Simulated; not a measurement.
# I(V) of V(100) / 1 layer MgO / V(100), part 2 of 2

Aim: the current through V(100) / 1 layer MgO / V(100) against voltage, with the density solved under bias.

unnamed code; plane-wave DFT, PBE+D3(BJ), PAW files; relaxation of a short slab with its lowest layers held; PAW set soft_1 (the session's first sound run).

So far. Step 2 (Relaxing the junction's middle): The largest force component on a free atom ends at 0.011 eV/Å, under the tolerance of 0.03, after 9 steps.

**3. The bias sweep**

Bulk layers are now laid under and over the relaxed middle, so that the leads repeat exactly. The density is solved on a 6×6 mesh with one point along the slab's normal, since vacuum closes the cell; the transmission takes a finer 18×18 mesh, because tunnelling weighs small parts of the zone. The current is taken at 300 K, and the energy step of 0.036 eV resolves that Fermi function; the density is filled with the wider smearing of 0.1 eV, which the coarser mesh needs. The outer part of each lead acts as a reservoir.

This step: plane-wave DFT, PBE, PAW files; density and current solved under bias between two reservoirs (Landauer), middle relaxed in a short slab, bulk layers laid on; PAW set soft_1.

System of this step: V(100) / 1 layer MgO / V(100). The cell holds 33 atoms: 31 V, 1 O and 1 Mg. Cell: a = 3.026 Å, b = 3.026 Å, c = 61.397 Å, α = 90.0°, β = 90.0°, γ = 90.0°. It derives from MgO and V. Regions: left lead, 16 atoms (16 V); barrier, 2 atoms (1 O and 1 Mg); right lead, 15 atoms (15 V). Vacuum lies along c.

input.yaml reads:

```yaml
crystal:
  lattice:
    - [3.026, 0.0, 0.0]
    - [0.0, 3.026, 0.0]
    - [0.0, 0.0, 61.3971914179]
  atoms:
    - { symbol: V, position: [0.5, 0.5, 0.1140117298] }
    - { symbol: V, position: [0.0, 0.0, 0.1386545509] }
    - { symbol: V, position: [0.5, 0.5, 0.1632973719] }
    - { symbol: V, position: [0.0, 0.0, 0.1879401929] }
    - { symbol: V, position: [0.5, 0.5, 0.212583014] }
    - { symbol: V, position: [0.0, 0.0, 0.237225835] }
    - { symbol: V, position: [0.5, 0.5, 0.261868656] }
    - { symbol: V, position: [0.0, 0.0, 0.2865114771] }
    - { symbol: V, position: [0.5, 0.5, 0.3111542981] }
    - { symbol: V, position: [0.0, 0.0, 0.3357971191] }
    - { symbol: V, position: [0.5, 0.5, 0.3604399401] }
    - { symbol: V, position: [0.0, 0.0, 0.3850827612] }
    - { symbol: V, position: [0.5, 0.5, 0.4097255822] }
    - { symbol: V, position: [0.0, 0.0, 0.4343684032] }
    - { symbol: V, position: [0.5, 0.5, 0.458346065] }
    - { symbol: V, position: [0.0, 0.0, 0.4795007731] }
    - { symbol: O, position: [0.0, 0.0, 0.5121254555] }
    - { symbol: Mg, position: [0.5, 0.5, 0.5121291504] }
    - { symbol: V, position: [0.0, 0.0, 0.5447028448] }
    - { symbol: V, position: [0.5, 0.5, 0.5656315968] }
    - { symbol: V, position: [0.0, 0.0, 0.5902744178] }
    - { symbol: V, position: [0.5, 0.5, 0.6149172388] }
    - { symbol: V, position: [0.0, 0.0, 0.6395600599] }
    - { symbol: V, position: [0.5, 0.5, 0.6642028809] }
    - { symbol: V, position: [0.0, 0.0, 0.6888457019] }
    - { symbol: V, position: [0.5, 0.5, 0.7134885229] }
    - { symbol: V, position: [0.0, 0.0, 0.738131344] }
    - { symbol: V, position: [0.5, 0.5, 0.762774165] }
    - { symbol: V, position: [0.0, 0.0, 0.787416986] }
    - { symbol: V, position: [0.5, 0.5, 0.8120598071] }
    - { symbol: V, position: [0.0, 0.0, 0.8367026281] }
    - { symbol: V, position: [0.5, 0.5, 0.8613454491] }
    - { symbol: V, position: [0.0, 0.0, 0.8859882702] }
kpoints:
  mp_grid: { grid: [6, 6, 1] }
hamiltonian:
  xc: pbe
  pseudopotentials: { kind: paw, paw: { folder: soft_1 } }
scf:
  occupations: { method: fermi_dirac, width: 0.1 }
  max_iter: 80
output:
  current_voltage:
    leads: [[5, 7], [26, 28]]
    bias: [0.25, 0.5, 1.0]
    kmesh: [18, 18]
    de: 0.036
    electrode_ends: [15, 18]
  write_potential: true
  write_density: true
  volumetric_format: npy
  elf: true
```

Launch:

```console
$ dft run input.yaml --threads 4 --pin off --max-ram 15360MiB --backend cpu --events-out ev --progress --plain --runs-dir out
```

Numbers of over 12 decimals in the logs are rounded to 6 here.

Log:

```text
[...]
Crystal: 33 atoms, lattice volume = 562.194 Å³
Basis set: ecut = 420 eV, 10837 PW (Γ)
Bands: 252, of which v1, the nominal top of the filled ones, is band 210 counted from 1 (209 counted from 0)
Symmetry: 8 space group operations
[...]
k-points: 10 of 36
[...]
SCF iter   1: F=—  HF=-92796.198274 eV  |F-HF|=—  |Δ(HF+E_count)|=         —  Δρ=1.03e-1  dr2=1.42e3  ethr=3.10e-3  ⟨swp⟩=9.2  Hψ=11936  notcnv=0
[...]
SCF iter  17: F=-92774.960740 eV  HF=-92774.960740 eV  |F-HF|=6.13e-9  |Δ(HF+E_count)|=   2.36e-9  Δρ=5.93e-7  dr2=6.82e-9  ethr=2.39e-11  ⟨swp⟩=22.0  Hψ=12489  notcnv=0
SCF 1 converged in 17 iterations: F = -92774.960740 eV  dr2 = 6.82e-9
[...]
bias +0 V, iteration  1: dr2 3.35e-1 eV, mean Fermi level 11.9948 eV
bias +0 V, iteration  2: dr2 4.02e-3 eV, mean Fermi level 11.9965 eV
bias +0 V, iteration  3: dr2 8.96e-4 eV, mean Fermi level 11.9947 eV
bias +0 V, iteration  4: dr2 8.84e-5 eV, mean Fermi level 11.9955 eV
bias +0 V, iteration  5: dr2 8.31e-5 eV, mean Fermi level 11.9955 eV
bias +0 V, iteration  6: dr2 2.75e-5 eV, mean Fermi level 11.9955 eV
bias +0 V, iteration  7: dr2 1.71e-6 eV, mean Fermi level 11.9955 eV
bias +0 V, iteration  8: dr2 1.37e-8 eV, mean Fermi level 11.9956 eV
bias +0.25 V, iteration  1: dr2 6.23e2 eV, mean Fermi level 11.9986 eV
bias +0.25 V, iteration  2: dr2 1.25e2 eV, mean Fermi level 11.9944 eV
bias +0.25 V, iteration  3: dr2 2.09e0 eV, mean Fermi level 11.9911 eV
bias +0.25 V, iteration  4: dr2 7.94e-3 eV, mean Fermi level 11.9924 eV
bias +0.25 V, iteration  5: dr2 3.83e-4 eV, mean Fermi level 11.9925 eV
bias +0.25 V, iteration  6: dr2 7.72e-4 eV, mean Fermi level 11.9924 eV
bias +0.25 V, iteration  7: dr2 3.20e-5 eV, mean Fermi level 11.9924 eV
bias +0.25 V, iteration  8: dr2 6.27e-6 eV, mean Fermi level 11.9924 eV
bias +0.25 V, iteration  9: dr2 1.40e-6 eV, mean Fermi level 11.9924 eV
bias +0.25 V, iteration 10: dr2 6.52e-7 eV, mean Fermi level 11.9924 eV
bias +0.25 V, iteration 11: dr2 5.56e-8 eV, mean Fermi level 11.9924 eV
bias +0.5 V, iteration  1: dr2 9.04e-1 eV, mean Fermi level 11.9864 eV
bias +0.5 V, iteration  2: dr2 1.24e-1 eV, mean Fermi level 11.9862 eV
bias +0.5 V, iteration  3: dr2 1.67e-2 eV, mean Fermi level 11.9859 eV
bias +0.5 V, iteration  4: dr2 9.56e-4 eV, mean Fermi level 11.9858 eV
bias +0.5 V, iteration  5: dr2 1.65e-4 eV, mean Fermi level 11.9857 eV
bias +0.5 V, iteration  6: dr2 1.23e-5 eV, mean Fermi level 11.9857 eV
bias +0.5 V, iteration  7: dr2 1.39e-6 eV, mean Fermi level 11.9857 eV
bias +0.5 V, iteration  8: dr2 3.63e-7 eV, mean Fermi level 11.9857 eV
bias +0.5 V, iteration  9: dr2 6.80e-8 eV, mean Fermi level 11.9857 eV
bias +1 V, iteration  1: dr2 4.40e0 eV, mean Fermi level 11.9691 eV
bias +1 V, iteration  2: dr2 2.26e0 eV, mean Fermi level 11.9685 eV
bias +1 V, iteration  3: dr2 3.70e-1 eV, mean Fermi level 11.9683 eV
bias +1 V, iteration  4: dr2 3.23e-1 eV, mean Fermi level 11.9691 eV
bias +1 V, iteration  5: dr2 3.48e-3 eV, mean Fermi level 11.9690 eV
bias +1 V, iteration  6: dr2 4.75e-4 eV, mean Fermi level 11.9688 eV
bias +1 V, iteration  7: dr2 3.11e-3 eV, mean Fermi level 11.9683 eV
bias +1 V, iteration  8: dr2 1.79e-4 eV, mean Fermi level 11.9685 eV
bias +1 V, iteration  9: dr2 5.87e-5 eV, mean Fermi level 11.9685 eV
bias +1 V, iteration 10: dr2 5.73e-6 eV, mean Fermi level 11.9684 eV
bias +1 V, iteration 11: dr2 7.71e-7 eV, mean Fermi level 11.9684 eV
bias +1 V, iteration 12: dr2 4.31e-7 eV, mean Fermi level 11.9684 eV
bias +1 V, iteration 13: dr2 4.90e-8 eV, mean Fermi level 11.9684 eV
transmission: 166 of 1650 steps passed
transmission: 330 of 1650 steps passed
[...]
transmission: 1650 of 1650 steps passed
[...]
SCF converged after 17 iterations
Free energy (F): -92774.960740 eV
[...]
Internal energy: -92773.217219 eV  (E = F + TS)
E sigma→0 (E₀):  -92774.088979 eV
Entropy (-TS):   -1.743521 eV (-52.834 meV/atom)
Fermi energy:    11.990444 eV
[...]
--- Band table (eV; the first three rows and the last of 10) ---
  k-point 0: bands = [... 206 lower, 12.4047, 12.4058, 12.4058, 12.4077, 12.4637, 12.4637, 12.4711, 12.4873, ... 38 higher]
  k-point 1: bands = [... 206 lower, 12.2235, 12.2446, 12.2618, 12.3160, 12.3270, 12.3307, 12.3515, 12.4045, ... 38 higher]
  k-point 2: bands = [... 206 lower, 12.0957, 12.1055, 12.1659, 12.2089, 12.2116, 12.2364, 12.2457, 12.2588, ... 38 higher]
  k-point 9: bands = [... 206 lower, 11.7305, 11.8592, 11.8592, 12.1651, 12.1651, 12.2910, 12.2910, 12.6534, ... 38 higher]
--- Current–voltage curve ---
  leads      : [5, 7] from 7.00 to 26.67 and [26, 28] from 34.73 to 54.40 Å, reservoirs outside 19.52 and 41.88
  electrodes : end at 29.44 and 33.44 Å
  density    : 486 bands, filled at a thermal energy of 1.000e-1 eV; current at 300 K
  bias (V)   current (A)   every other point   every other energy   edges, levels   drop (V)   electrons moved   misfit (meV)   iterations
        +0      0.0000e0            0.0000e0             0.0000e0        0.0000e0     +0.000            0.00e0           36.2   8
     +0.25     6.6420e-6           6.2159e-6            6.6545e-6       6.1324e-8     +0.216           2.26e-3           39.8   11
      +0.5     1.0910e-5           9.8825e-6            1.0949e-5       2.1551e-7     +0.440           4.06e-3           45.0   9
        +1     1.4809e-5           1.4880e-5            1.4830e-5       2.6768e-7     +0.912           6.44e-3           52.9   13
  At 0 V the conductance is 2.8522e-5 S, 3.1149e14 S/m².
```

Run time: 37 min. Hardware: 4 threads of Arm Neoverse V1, shared host; peak memory 6.7 GiB.

Reading the cycles: dr2 is the Hartree energy of the density residual (eV), the measure of convergence; HF is the Harris–Foulkes estimate of the energy, which meets the free energy F at convergence.

This run has no spin polarisation although its electron count is odd.

Numbers from this step:

- free energy: -92774.9607 eV
- energy at zero smearing: -92774.0890 eV
- Fermi energy: 11.99 eV
- conductance at 0 V: 3.11e14 S/m²
- conductance at 0 V per cell: 0.3681 G₀
- current at 0.25 V: 6.64e-6 A
- voltage drop at 0.25 V: 0.2162 V
- current at 0.5 V: 1.09e-5 A
- voltage drop at 0.5 V: 0.4399 V
- current at 1 V: 1.48e-5 A
- voltage drop at 1 V: 0.9116 V
- cell area: 9.157 Å²
- I/V at the lowest positive bias, per cell: 0.3429 G₀

Cell area 9.157 Å². Table of current through one cell, I by bias:

| bias (V) | current through one cell, I (μA) |
| --- | --- |
| 0.000 | 0 |
| 0.250 | 6.64 |
| 0.500 | 10.9 |
| 1.000 | 14.8 |

Curves for up to five of the biases; the window between the two Fermi levels is ±V/2. Table of transmission per spin, zone mean by energy, zero at the mean Fermi level; read off at these points:

| energy (eV) | 0 V | 0.25 V | 0.5 V | 1 V |
| --- | --- | --- | --- | --- |
| -0.792 | - | - | - | 0.235 |
| -0.684 | - | - | - | 0.215 |
| -0.576 | - | - | - | 0.229 |
| -0.468 | - | - | 0.309 | 0.295 |
| -0.324 | - | 0.274 | 0.238 | 0.250 |
| -0.252 | 0.401 | 0.289 | 0.231 | 0.226 |
| -0.216 | 0.400 | 0.304 | 0.235 | 0.206 |
| -0.108 | 0.375 | 0.352 | 0.258 | 0.143 |
| 0.000 | 0.371 | 0.348 | 0.300 | 0.140 |
| 0.108 | 0.377 | 0.353 | 0.284 | 0.133 |
| 0.216 | 0.329 | 0.300 | 0.291 | 0.230 |
| 0.252 | 0.390 | 0.347 | 0.317 | 0.244 |
| 0.324 | - | 0.316 | 0.306 | 0.219 |
| 0.468 | - | - | 0.179 | 0.103 |
| 0.576 | - | - | - | 0.0876 |
| 0.684 | - | - | - | 0.0930 |
| 0.792 | - | - | - | 0.0898 |

Open channels of the leads at 0 V, zone mean against energy, zero at the Fermi level:

| energy (eV) | channels left | channels right |
| --- | --- | --- |
| -0.288 | 2.77 | 2.77 |
| -0.252 | 2.98 | 2.98 |
| -0.216 | 2.95 | 2.92 |
| -0.180 | 2.82 | 2.82 |
| -0.144 | 2.79 | 2.80 |
| -0.108 | 2.77 | 2.77 |
| -0.072 | 2.61 | 2.61 |
| -0.036 | 2.50 | 2.50 |
| 0.000 | 2.44 | 2.44 |
| 0.036 | 2.39 | 2.42 |
| 0.072 | 2.33 | 2.33 |
| 0.108 | 2.19 | 2.22 |
| 0.144 | 2.10 | 2.10 |
| 0.180 | 2.05 | 2.05 |
| 0.216 | 1.98 | 2.01 |
| 0.252 | 1.84 | 1.84 |
| 0.288 | 1.71 | 1.71 |

Table of Hartree potential energy less that at 0 V, planar mean by z:

| z (Å) | 0.25 V (eV) | 0.5 V (eV) | 1 V (eV) |
| --- | --- | --- | --- |
| 0 | -0.00412 | -0.0111 | -0.0259 |
| 2 | 0.0486 | 0.0944 | 0.185 |
| 4 | 0.0996 | 0.196 | 0.387 |
| 6 | 0.125 | 0.246 | 0.485 |
| 8 | 0.122 | 0.240 | 0.473 |
| 10 | 0.122 | 0.240 | 0.473 |
| 12 | 0.121 | 0.238 | 0.471 |
| 14 | 0.118 | 0.233 | 0.464 |
| 16 | 0.116 | 0.227 | 0.453 |
| 18 | 0.103 | 0.210 | 0.434 |
| 20 | 0.108 | 0.217 | 0.434 |
| 22 | 0.106 | 0.209 | 0.424 |
| 24 | 0.103 | 0.206 | 0.426 |
| 26 | 0.0989 | 0.202 | 0.407 |
| 28 | 0.0832 | 0.179 | 0.354 |
| 30 | 0.0598 | 0.141 | 0.328 |
| 32 | -0.0151 | 0.00447 | 0.0981 |
| 34 | -0.0800 | -0.142 | -0.248 |
| 36 | -0.0904 | -0.169 | -0.353 |
| 38 | -0.117 | -0.242 | -0.485 |
| 40 | -0.105 | -0.221 | -0.475 |
| 42 | -0.108 | -0.228 | -0.493 |
| 44 | -0.119 | -0.244 | -0.504 |
| 46 | -0.120 | -0.247 | -0.513 |
| 48 | -0.125 | -0.255 | -0.523 |
| 50 | -0.128 | -0.260 | -0.527 |
| 52 | -0.128 | -0.259 | -0.527 |
| 54 | -0.128 | -0.260 | -0.527 |
| 56 | -0.130 | -0.264 | -0.536 |
| 58 | -0.0927 | -0.188 | -0.381 |
| 60 | -0.0408 | -0.0847 | -0.173 |

Electrostatic potential energy in the ca plane at fractional y = 0.000, with atoms of V and O within 0.2 Å of it. With pseudopotentials it is smooth inside the atoms' cores, unlike the true potential.

Ten even steps from '0' (-29 eV) to '9' (14 eV), each cell a mean:
```
94000289961001698400027500383000289820004899
97312699985114899731268865897312699962137999
99888999999889999987899999999878999998789999
99999999999999999999999999999999999999999999
99999999999999999999999999999999999999999999
98645899997557999864589998998645899985468999
96100389972002799510038722585100489840015999
83000179960000598300017300173000179710003899
```
Columns run along c (16.0 Å, from fractional 0.37 to 0.63 of the cell; values clipped at the 3rd and 97th percentile), rows up along a (3.0 Å). Atoms in or near the plane, at fractional coordinates: V at (0.39, 0.00), V at (0.43, 0.00), V at (0.48, 0.00), O at (0.51, 0.00), V at (0.54, 0.00), V at (0.59, 0.00).

ELF in the ca plane at fractional y = 0.000, with atoms of V and O within 0.2 Å of it. It is the smooth field of the valence electrons, not physical close to the nuclei.

Ten even steps from '0' (0.09) to '9' (0.79), each cell a mean:
```
12788414316886132278842987942788414148872141
31354125412542254135411799820354136314531353
53101255542001466421000245310012356520013555
56544555566445555665321000002346655554456545
55322455554223555543210011101124555542235555
42111135521111365212100588610122256411212464
21677314414774143267721899931676325237762252
13788503217886221388842965953888513148883141
```
Columns run along c (16.0 Å, from fractional 0.37 to 0.63 of the cell), rows up along a (3.0 Å). Atoms in or near the plane, at fractional coordinates: V at (0.39, 0.00), V at (0.43, 0.00), V at (0.48, 0.00), O at (0.51, 0.00), V at (0.54, 0.00), V at (0.59, 0.00).

Valence density in the ca plane at fractional y = 0.000, with atoms of V and O within 0.2 Å of it. It is the smooth field of the valence electrons, not physical close to the nuclei.

Ten even steps from '0' (0 e/Å³) to '9' (15 e/Å³), each cell a mean:
```
76200001573000027620023200276200004751000027
11000000110000001100000000011000000110000001
00000000000000000000000000000000000000000000
00000000000000000000000000000000000000000000
00000000000000000000000000000000000000000000
00000000000000000000000000000000000000000000
33100000341000014310012100143100002420000013
98200002794000039820035200398200015961000039
```
Columns run along c (16.0 Å, from fractional 0.38 to 0.64 of the cell), rows up along a (3.0 Å). Atoms in or near the plane, at fractional coordinates: V at (0.39, 0.00), V at (0.43, 0.00), V at (0.48, 0.00), O at (0.51, 0.00), V at (0.54, 0.00), V at (0.59, 0.00), V at (0.64, 0.00).

The biased cycles converged, and the potential of a lead differs from one period to the next by at most 53 meV, more than the few hundredths of an eV wanted.

By hand: at 1 V the transmission averages 0.190 per spin between −V/2 and V/2, so I ≈ G0 T V = 7.748×10⁻⁵ S × 0.190 × 1 V = 1.5e-5 A, against 1.5e-5 A from the program's sum.

**4. Slope of the curve**

This step: plane-wave DFT, PBE, PAW files; density and current solved under bias between two reservoirs (Landauer), differences of the sweep; PAW set soft_1.

Table of dI/dV by differences by bias:

| bias (V) | dI/dV by differences (G0 a cell) |
| --- | --- |
| 0.125 | 0.343 |
| 0.375 | 0.220 |
| 0.750 | 0.101 |

**5. Outcome**

* conductance at 0 V: 3.1e14 S/m²
* current density at 0.25 V: 7.25e13 A/m²
* current density at 0.5 V: 1.19e14 A/m²
* current density at 1 V: 1.62e14 A/m²
* voltage drop at 1 V: 0.912 V

The junction passes 1.6e14 A/m² at 1 V and has a conductance of 3.1e14 S/m² at 0 V. With 0.37 G0 per surface cell the junction lies between tunnelling and contact. 91.2 % of the bias falls between the cuts in the two leads at 1 V, the rest at the reservoirs. I/V changes by a factor of 0.56 from 0.25 to 1 V: the curve is sublinear. The leads' potential fails to repeat by up to 53 meV, more than the few hundredths of an eV wanted. On every other k-point the current differs by up to 9.4 % (at 0.5 V), a sign, though no proof, that the mesh serves. So thin a layer is no tunnel barrier yet. The MgO is strained by 1.6 % in plane.

[Logs are printed without paths, hosts, clocks, repeated set-up lines and the standing remarks that a program may print on its own settings, such as how far it seeks lower states.]

[Hosts, paths, dates, database ids (printed as entryN), source tags and the programs' standing remarks are cut or masked in the printed files.]
